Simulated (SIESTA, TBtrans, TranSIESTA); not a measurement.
# Green-function transport: 7 atomic layers of GaAs(001), As-terminated, between Au(100) leads (relaxed at zero bias, lead layers held)

Which level of theory is enough for the transmission of 7 atomic layers of GaAs(001), As-terminated, between Au(100) leads (relaxed at zero bias, lead layers held)? The current runs along the third cell vector; the first and last atoms are layers of the leads.

Program: SIESTA 5.4.2, TranSIESTA 5.4.2 and TBtrans 5.4.2. Level of theory: PBE, numerical atomic orbitals (DZP), PseudoDojo norm-conserving files converted to PSML; other levels are named step by step, in the first sound run; inputs show where later runs differ. Results are calculated unless marked as measured.

### Step 1. Set-up

The cell holds 33 atoms: 26 Au, 4 As and 3 Ga. Cell: a = 4.170 Å, b = 4.170 Å, c = 36.652 Å, α = 90.0°, β = 90.0°, γ = 90.0°. Regions: left electrode layer, 8 atoms (8 Au); scattering region, 17 atoms (10 Au, 4 As and 3 Ga); right electrode layer, 8 atoms (8 Au). The structure's axis is c.

### Step 2. Relaxation with the leads held

The cell was put together by a script, and a conductance hangs on how the channel binds, so the channel relaxes first, in a cell of fixed length. The input lists the atoms that are held; the electrode layers are among them, since they must match the electrode run.

Contents of RELAX.fdf:

```
SystemLabel RELAX
NumberOfAtoms 33
NumberOfSpecies 3
%block ChemicalSpeciesLabel
  1 79 Au
  2 33 As
  3 31 Ga
%endblock ChemicalSpeciesLabel
LatticeConstant 1.0 Ang
%block LatticeVectors
  4.170000 0.000000 0.000000
  0.000000 4.170000 0.000000
  0.000000 0.000000 36.652226
%endblock LatticeVectors
AtomicCoordinatesFormat Ang
%block AtomicCoordinatesAndAtomicSpecies
  0.000000 0.000000 1.042500 1
  2.085000 2.085000 1.042500 1
  2.085000 0.000000 3.127500 1
  0.000000 2.085000 3.127500 1
  0.000000 0.000000 5.212500 1
  2.085000 2.085000 5.212500 1
  2.085000 0.000000 7.297500 1
  0.000000 2.085000 7.297500 1
  0.000000 0.000000 9.382500 1
  2.085000 2.085000 9.382500 1
  2.085000 0.000000 11.467500 1
  0.000000 2.085000 11.467500 1
  0.000000 0.000000 13.070521 2
  2.085000 0.000000 14.474885 3
  2.085000 2.085000 15.879249 2
  0.000000 2.085000 17.283613 3
  0.000000 0.000000 18.687977 2
  2.085000 0.000000 20.092341 3
  2.085000 2.085000 21.496705 2
  2.085000 0.000000 23.099726 1
  0.000000 2.085000 23.099726 1
  0.000000 0.000000 25.184726 1
  2.085000 2.085000 25.184726 1
  2.085000 0.000000 27.269726 1
  0.000000 2.085000 27.269726 1
  0.000000 0.000000 29.354726 1
  2.085000 2.085000 29.354726 1
  2.085000 0.000000 31.439726 1
  0.000000 2.085000 31.439726 1
  0.000000 0.000000 33.524726 1
  2.085000 2.085000 33.524726 1
  2.085000 0.000000 35.609726 1
  0.000000 2.085000 35.609726 1
%endblock AtomicCoordinatesAndAtomicSpecies
XC.Functional GGA
XC.Authors PBE
PAO.BasisSize DZP
PAO.EnergyShift 0.01 Ry
PAO.SplitNorm 0.15
Mesh.Cutoff 250 Ry
ElectronicTemperature 800 K
Spin non-polarized
MaxSCFIterations 70
SCF.MustConverge true
SCF.DM.Tolerance 0.001
SCF.H.Tolerance 0.01 eV
SCF.Mixer.Method Pulay
SCF.Mixer.Weight 0.05
SCF.Mixer.History 10
WriteMullikenPop 1
%block kgrid.MonkhorstPack
  4 0 0 0.0
  0 4 0 0.0
  0 0 1 0.0
%endblock kgrid.MonkhorstPack
Diag.ParallelOverK true
MD.TypeOfRun Broyden
MD.Steps 16
MD.MaxForceTol 0.08 eV/Ang
MD.MaxDispl 0.15 Ang
Geometry.Must.Converge false
WriteForces true
WriteMDXmol true
%block Geometry.Constraints
  atom [1 -- 8]
  atom [26 -- 33]
%endblock Geometry.Constraints
```

Launch:

```
$ OMP_NUM_THREADS=1 mpirun -n 4 siesta RELAX.fdf > relax.out
```

Output:

```text
[set-up: chosen lines alone; mixer, timer, moment and ruler lines and repeats of a warning are left out throughout]
                           *  WELCOME TO SIESTA  *
reinit: Reading from file RELAX.fdf
reinit: System Label: RELAX
Semicore shell(s) with  8 electrons included in the valence for Au
Semicore shell(s) with 10 electrons included in the valence for As
Semicore shell(s) with 10 electrons included in the valence for Ga
%block PAO.Basis                 # Define Basis set
# WARNING: This information might be incomplete!
Au                    5                    # Species label, number of l-shells
 n=5   0   1                         # n, l, Nzeta
   2.437
   1.000
 n=6   0   2                         # n, l, Nzeta
   6.130      4.444
   1.000      1.000
 n=5   1   1                         # n, l, Nzeta
   2.867
   1.000
 n=6   1   1                         # n, l, Nzeta
   6.130
   1.000
 n=5   2   2                         # n, l, Nzeta
   4.668      3.122
   1.000      1.000
As                    4                    # Species label, number of l-shells
 n=4   0   2                         # n, l, Nzeta
   4.878      3.442
   1.000      1.000
 n=4   1   2                         # n, l, Nzeta
   6.330      4.543
   1.000      1.000
 n=3   2   1                         # n, l, Nzeta
   2.547
   1.000
 n=4   2   1                         # n, l, Nzeta
   6.330
   1.000
Ga                    4                    # Species label, number of l-shells
 n=4   0   2                         # n, l, Nzeta
   5.761      4.135
   1.000      1.000
 n=4   1   2                         # n, l, Nzeta
   7.969      5.866
   1.000      1.000
 n=3   2   1                         # n, l, Nzeta
   3.094
   1.000
 n=4   2   1                         # n, l, Nzeta
   7.969
   1.000
%endblock PAO.Basis
siesta: System type = bulk
initatomlists: Number of atoms, orbitals, and projectors:     33   620   776
redata: Spin configuration                          = none
redata: Mesh Cutoff                                 =   250.0000 Ry
redata: Max. number of SCF Iter                     =       70
Total number of electrons:   593.000000
siesta: k-grid: Number of k-points = 11
  [ 1 -- 8 ]
  [ 26 -- 33 ]
                        Begin Broyden opt. move =      0
Attempting to read DM from file... Failed...
InitMesh: MESH = 40 x 40 x 360 = 576000
InitMesh: Mesh cutoff (required, used) =   250.000   254.302 Ry
[...]
iscf     Eharris(eV)        E_KS(eV)     FreeEng(eV)     dDmax    Ef(eV) dHmax(eV)
   scf:    1  -118990.332241  -121387.456395  -121387.763836  1.715936 -0.066792228.849270
   scf:    2   -34809.012324   -96282.917177   -96283.186048 14.274198  0.637979989.699619
   scf:    3  -119755.819342  -122409.281212  -122409.532759 14.463865 -0.624598 85.901349
   scf:    4  -122563.448958  -122540.682647  -122540.875381  0.327811 -0.730469 12.898407
   scf:    5  -122566.790576  -122554.259927  -122554.436485  0.101364 -0.889804  8.598443
   scf:    6  -122616.374271  -122591.728444  -122591.872359  0.428081 -1.580318  9.584046
   scf:    7  -122597.269770  -122595.052172  -122595.191706  0.080761 -1.693743  4.825490
   scf:    8  -122599.333653  -122597.769659  -122597.902727  0.119219 -1.904343  2.410926
   scf:    9  -122597.759345  -122598.137737  -122598.268662  0.061766 -2.005307  2.319562
   scf:   10  -122598.391495  -122598.283800  -122598.414798  0.020817 -2.022303  1.532043
   scf:   11  -122597.476481  -122598.190920  -122598.325572  0.038502 -2.020803  1.995738
   scf:   12  -122598.322269  -122598.411009  -122598.542509  0.032851 -2.041030  0.444607
[... 80 or more further cycles, with the geometry moves between them ...]
   scf:    7  -122598.781643  -122598.781526  -122598.910811  0.000233 -2.082462  0.024029
   scf:    8  -122598.781528  -122598.781574  -122598.910791  0.000253 -2.082451  0.040334
   scf:    9  -122598.781484  -122598.781562  -122598.910831  0.000168 -2.082483  0.011522
   scf:   10  -122598.781584  -122598.781573  -122598.910834  0.000132 -2.082485  0.006848
SCF Convergence by DM+H criterion
max |DM_out - DM_in|         :     0.0001322346
max |H_out - H_in|      (eV) :     0.0068479321
SCF cycle converged after 10 iterations
[...]
siesta: E_KS(eV) =          -122598.7816
[...]
Max    0.091552    constrained
[...]
Begin Broyden opt. move =      7
[...]
InitMesh: MESH = 40 x 40 x 360 = 576000
InitMesh: Mesh cutoff (required, used) =   250.000   254.302 Ry
[...]
iscf     Eharris(eV)        E_KS(eV)     FreeEng(eV)     dDmax    Ef(eV) dHmax(eV)
   scf:    1  -122597.718306  -122598.431476  -122598.557502  0.024555 -2.080474  3.760875
   scf:    2  -110822.623476  -118684.255098  -118684.483575  3.158677 -1.854495389.777807
   scf:    3  -122613.164908  -122598.740674  -122598.868794  3.151479 -2.081350  1.349646
   scf:    4  -122598.786400  -122598.766767  -122598.895334  0.001849 -2.081738  0.858711
   scf:    5  -122598.780296  -122598.774100  -122598.902875  0.000698 -2.081928  0.675719
   scf:    6  -122598.787823  -122598.783262  -122598.912462  0.001270 -2.082414  0.239997
   scf:    7  -122598.784585  -122598.784347  -122598.913725  0.000656 -2.082701  0.047140
   scf:    8  -122598.784300  -122598.784353  -122598.913777  0.000218 -2.082786  0.008477
SCF Convergence by DM+H criterion
max |DM_out - DM_in|         :     0.0002180707
max |H_out - H_in|      (eV) :     0.0084771584
SCF cycle converged after 8 iterations
[...]
siesta: E_KS(eV) =          -122598.7844
[...]
Max    0.055942    constrained
[...]
outcoor: Relaxed atomic coordinates (Ang):
[...]
siesta: Final energy (eV):
siesta:  Band Struct. =  -18812.126431
siesta:       Kinetic =   43477.637434
siesta:       Hartree =   79332.148556
siesta:         Edftu =       0.000000
siesta:       Eso     =       0.000000
siesta:    Ext. field =       0.000000
siesta:         Exch. =  -21420.568439
siesta:         Corr. =   -1294.561814
siesta:     Bulk bias =       0.000000
siesta:   Exch.-corr. =  -22715.130253
siesta:  Ion-electron = -204887.816351
siesta:       Ion-ion =  -17805.623739
siesta:       Ekinion =       0.000000
siesta: D3 dispersion =       0.000000
siesta:         Total = -122598.784353
siesta:         Fermi =      -2.082786
[...]
WARNING: BASIS_ENTHALPY and BASIS_HARRIS_ENTHALPY files are deprecated. They will be removed in future releases.
[...]
Job completed
Job completed
```

It took 7.1 min on 4 MPI ranks of Arm Neoverse V1, shared host; peak memory 1.3 GiB.

The steps of the relaxation:

```tsv
step	energy less that of the first step (eV)
1	0.0000
2	-0.0768
3	-0.2456
4	-0.3040
5	-0.3451
6	-0.3465
7	-0.3505
```

The atoms that moved most (Å):

```tsv
atom	dx	dy	dz	length
Au20	0.000	0.000	0.244	0.244
Au11	0.000	0.000	-0.230	0.230
Au22	0.000	0.000	0.086	0.086
Au23	0.000	0.000	0.071	0.071
Au10	0.000	0.000	-0.069	0.069
Ga14	0.000	0.000	0.062	0.062
Ga18	0.000	0.000	-0.061	0.061
Au9	0.000	0.000	-0.050	0.050
```

Final coordinates:

```xyz
33
Lattice="4.1700 0.0000 0.0000 0.0000 4.1700 0.0000 0.0000 0.0000 36.6522" Properties=species:S:1:pos:R:3 pbc="T T T"
Au    0.0000    0.0000    1.0425
Au    2.0850    2.0850    1.0425
Au    2.0850    0.0000    3.1275
Au    0.0000    2.0850    3.1275
Au    0.0000    0.0000    5.2125
Au    2.0850    2.0850    5.2125
Au    2.0850    0.0000    7.2975
Au    0.0000    2.0850    7.2975
Au    0.0000    0.0000    9.3323
Au    2.0850    2.0850    9.3139
Au    2.0850    0.0000   11.2373
Au    0.0000    2.0850   11.5132
As    0.0000    0.0000   13.1149
Ga    2.0850    0.0000   14.5368
As    2.0850    2.0850   15.9073
Ga    0.0000    2.0850   17.2836
As    0.0000    0.0000   18.6608
Ga    2.0850    0.0000   20.0312
As    2.0850    2.0850   21.4542
Au    2.0850    0.0000   23.3436
Au    0.0000    2.0850   23.0539
Au    0.0000    0.0000   25.2705
Au    2.0850    2.0850   25.2554
Au    2.0850    0.0000   27.3049
Au    0.0000    2.0850   27.3083
Au    0.0000    0.0000   29.3547
Au    2.0850    2.0850   29.3547
Au    2.0850    0.0000   31.4397
Au    0.0000    2.0850   31.4397
Au    0.0000    0.0000   33.5247
Au    2.0850    2.0850   33.5247
Au    2.0850    0.0000   35.6097
Au    0.0000    2.0850   35.6097
```

Numbers from this step:

- free energy: -122598.9138 eV
- Fermi energy: -2.083 eV
- orbitals: 620
- largest force component on a free atom: 0.05594 eV/Å
- geometry steps: 8

The path lists 7 of the run's 8 geometries; the energy of the last one is missing from the table. From the first geometry to the last the energy changes by -0.353 eV.

### Step 3. The electrode

This step: PBE, numerical atomic orbitals (DZP), PseudoDojo norm-conserving files converted to PSML; periodic bulk run (SIESTA 5.4.2).

System of this step: principal layer of the lead. Symmetry: Fm-3m, No. 225, cubic system. Conventional cell: a = 4.170 Å, b = 4.170 Å, c = 4.170 Å, α = 90.00°, β = 90.00°, γ = 90.00°. Nearest to Au lie 12 Au at 2.95 Å.

First the electrode alone: a periodic run of one principal layer, saved for the self-energies. Its Fermi level is the reference for all that follows.

Contents of ELEC.fdf:

```
SystemLabel ELEC
NumberOfAtoms 8
NumberOfSpecies 3
%block ChemicalSpeciesLabel
  1 79 Au
  2 33 As
  3 31 Ga
%endblock ChemicalSpeciesLabel
LatticeConstant 1.0 Ang
%block LatticeVectors
  4.170000 0.000000 0.000000
  0.000000 4.170000 0.000000
  0.000000 0.000000 8.340000
%endblock LatticeVectors
AtomicCoordinatesFormat Ang
%block AtomicCoordinatesAndAtomicSpecies
  0.000000 0.000000 1.042500 1
  2.085000 2.085000 1.042500 1
  2.085000 0.000000 3.127500 1
  0.000000 2.085000 3.127500 1
  0.000000 0.000000 5.212500 1
  2.085000 2.085000 5.212500 1
  2.085000 0.000000 7.297500 1
  0.000000 2.085000 7.297500 1
%endblock AtomicCoordinatesAndAtomicSpecies
XC.Functional GGA
XC.Authors PBE
PAO.BasisSize DZP
PAO.EnergyShift 0.01 Ry
PAO.SplitNorm 0.15
Mesh.Cutoff 300 Ry
ElectronicTemperature 300 K
Spin non-polarized
MaxSCFIterations 200
SCF.MustConverge true
SCF.DM.Tolerance 0.0001
SCF.H.Tolerance 0.001 eV
SCF.Mixer.Method Pulay
SCF.Mixer.Weight 0.05
SCF.Mixer.History 10
WriteMullikenPop 1
%block kgrid.MonkhorstPack
  6 0 0 0.0
  0 6 0 0.0
  0 0 12 0.0
%endblock kgrid.MonkhorstPack
Diag.ParallelOverK true
TS.HS.Save true
TS.DE.Save true
```

Launch:

```
$ OMP_NUM_THREADS=1 mpirun -n 4 siesta ELEC.fdf > dzp.lead.out
```

Output:

```text
[set-up: chosen lines alone; mixer, timer, moment and ruler lines and repeats of a warning are left out throughout]
                           *  WELCOME TO SIESTA  *
reinit: Reading from file ELEC.fdf
reinit: System Label: ELEC
Semicore shell(s) with  8 electrons included in the valence for Au
Semicore shell(s) with 10 electrons included in the valence for As
Semicore shell(s) with 10 electrons included in the valence for Ga
%block PAO.Basis                 # Define Basis set
# WARNING: This information might be incomplete!
Au                    5                    # Species label, number of l-shells
 n=5   0   1                         # n, l, Nzeta
   2.437
   1.000
 n=6   0   2                         # n, l, Nzeta
   6.130      4.444
   1.000      1.000
 n=5   1   1                         # n, l, Nzeta
   2.867
   1.000
 n=6   1   1                         # n, l, Nzeta
   6.130
   1.000
 n=5   2   2                         # n, l, Nzeta
   4.668      3.122
   1.000      1.000
As                    4                    # Species label, number of l-shells
 n=4   0   2                         # n, l, Nzeta
   4.878      3.442
   1.000      1.000
 n=4   1   2                         # n, l, Nzeta
   6.330      4.543
   1.000      1.000
 n=3   2   1                         # n, l, Nzeta
   2.547
   1.000
 n=4   2   1                         # n, l, Nzeta
   6.330
   1.000
Ga                    4                    # Species label, number of l-shells
 n=4   0   2                         # n, l, Nzeta
   5.761      4.135
   1.000      1.000
 n=4   1   2                         # n, l, Nzeta
   7.969      5.866
   1.000      1.000
 n=3   2   1                         # n, l, Nzeta
   3.094
   1.000
 n=4   2   1                         # n, l, Nzeta
   7.969
   1.000
%endblock PAO.Basis
siesta: System type = bulk
initatomlists: Number of atoms, orbitals, and projectors:      8   152   200
redata: Spin configuration                          = none
redata: Mesh Cutoff                                 =   300.0000 Ry
redata: Max. number of SCF Iter                     =      200
Total number of electrons:   152.000000
siesta: k-grid: Number of k-points = 240
Attempting to read DM from file... Failed...
InitMesh: MESH = 48 x 48 x 90 = 207360
InitMesh: Mesh cutoff (required, used) =   300.000   321.851 Ry
[...]
iscf     Eharris(eV)        E_KS(eV)     FreeEng(eV)     dDmax    Ef(eV) dHmax(eV)
   scf:    1   -32185.910798   -32225.055074   -32225.065596  1.796731  0.693016 11.990292
   scf:    2   -32236.641173   -32230.953244   -32230.963551  0.103014  0.419524 10.613905
   scf:    3   -32260.927681   -32251.847213   -32251.854933  0.662901 -1.443272  0.136670
   scf:    4   -32251.781225   -32251.820534   -32251.828362  0.018868 -1.514937  0.263518
   scf:    5   -32251.868657   -32251.850413   -32251.858054  0.016492 -1.559256  0.049754
   scf:    6   -32251.846700   -32251.849534   -32251.857133  0.007368 -1.545263  0.079564
   scf:    7   -32251.851424   -32251.850924   -32251.858540  0.005021 -1.556453  0.006072
   scf:    8   -32251.850931   -32251.850928   -32251.858544  0.000086 -1.556121  0.004432
   scf:    9   -32251.850934   -32251.850932   -32251.858548  0.000234 -1.555548  0.000206
mix: Pulay -- inversion failed, > SVD [rank/size] 4 / 8
   scf:   10   -32251.850932   -32251.850932   -32251.858548  0.000015 -1.555529  0.000039
SCF Convergence by DM+H criterion
max |DM_out - DM_in|         :     0.0000152629
max |H_out - H_in|      (eV) :     0.0000392254
SCF cycle converged after 10 iterations
[...]
siesta: E_KS(eV) =           -32251.8509
[...]
Max    0.027534    constrained
[...]
siesta: Final energy (eV):
siesta:  Band Struct. =   -5007.517998
siesta:       Kinetic =    9241.663714
siesta:       Hartree =    5919.499755
siesta:         Edftu =       0.000000
siesta:       Eso     =       0.000000
siesta:    Ext. field =       0.000000
siesta:         Exch. =   -5336.336540
siesta:         Corr. =    -329.981033
siesta:     Bulk bias =       0.000000
siesta:   Exch.-corr. =   -5666.317573
siesta:  Ion-electron =  -22022.383013
siesta:       Ion-ion =  -19724.313815
siesta:       Ekinion =       0.000000
siesta: D3 dispersion =       0.000000
siesta:         Total =  -32251.850932
siesta:         Fermi =      -1.555529
[...]
WARNING: BASIS_ENTHALPY and BASIS_HARRIS_ENTHALPY files are deprecated. They will be removed in future releases.
[...]
Mulliken Atomic Populations:
Atom #   charge [q] valence [e]  Species
     1    -0.000000   19.000000  Au
     2    -0.000000   19.000000  Au
     3    -0.000000   19.000000  Au
     4    -0.000000   19.000000  Au
     5     0.000000   19.000000  Au
     6     0.000000   19.000000  Au
     7     0.000000   19.000000  Au
     8     0.000000   19.000000  Au
--------------------
 Total     0.000000
[...]
Job completed
Job completed
```

It took 18 s on 4 MPI ranks; peak memory 0.79 GiB.

This step gave:

| Property | Result |
| --- | --- |
| free energy | -32251.8585 eV |
| Fermi energy | -1.556 eV |
| orbitals | 152 |
| largest coupling past the next principal layer | 0 eV |

SIESTA lists orbital radii in bohr. The longest on the lead's atoms, 6.13 bohr, is 3.24 Å, so two such orbitals overlap up to 6.49 Å; the nearest atoms of layers two apart are 10.63 Å apart. The projectors of the pseudopotentials let the Hamiltonian reach a little farther than the overlap.

A principal layer may touch only the next one. The stored Hamiltonian has no element past the next layer.

[end of part 1 of 4]

[Logs are printed without paths, hosts, clocks, repeated set-up lines and the standing remarks that a program may print on its own settings, such as how far it seeks lower states.]

[Hosts, paths, dates, database ids (printed as entryN), source tags and the programs' standing remarks are cut or masked in the printed files.]

[The hand estimate by Mott's formula is printed only where it lies within 25 % of the full integral.]
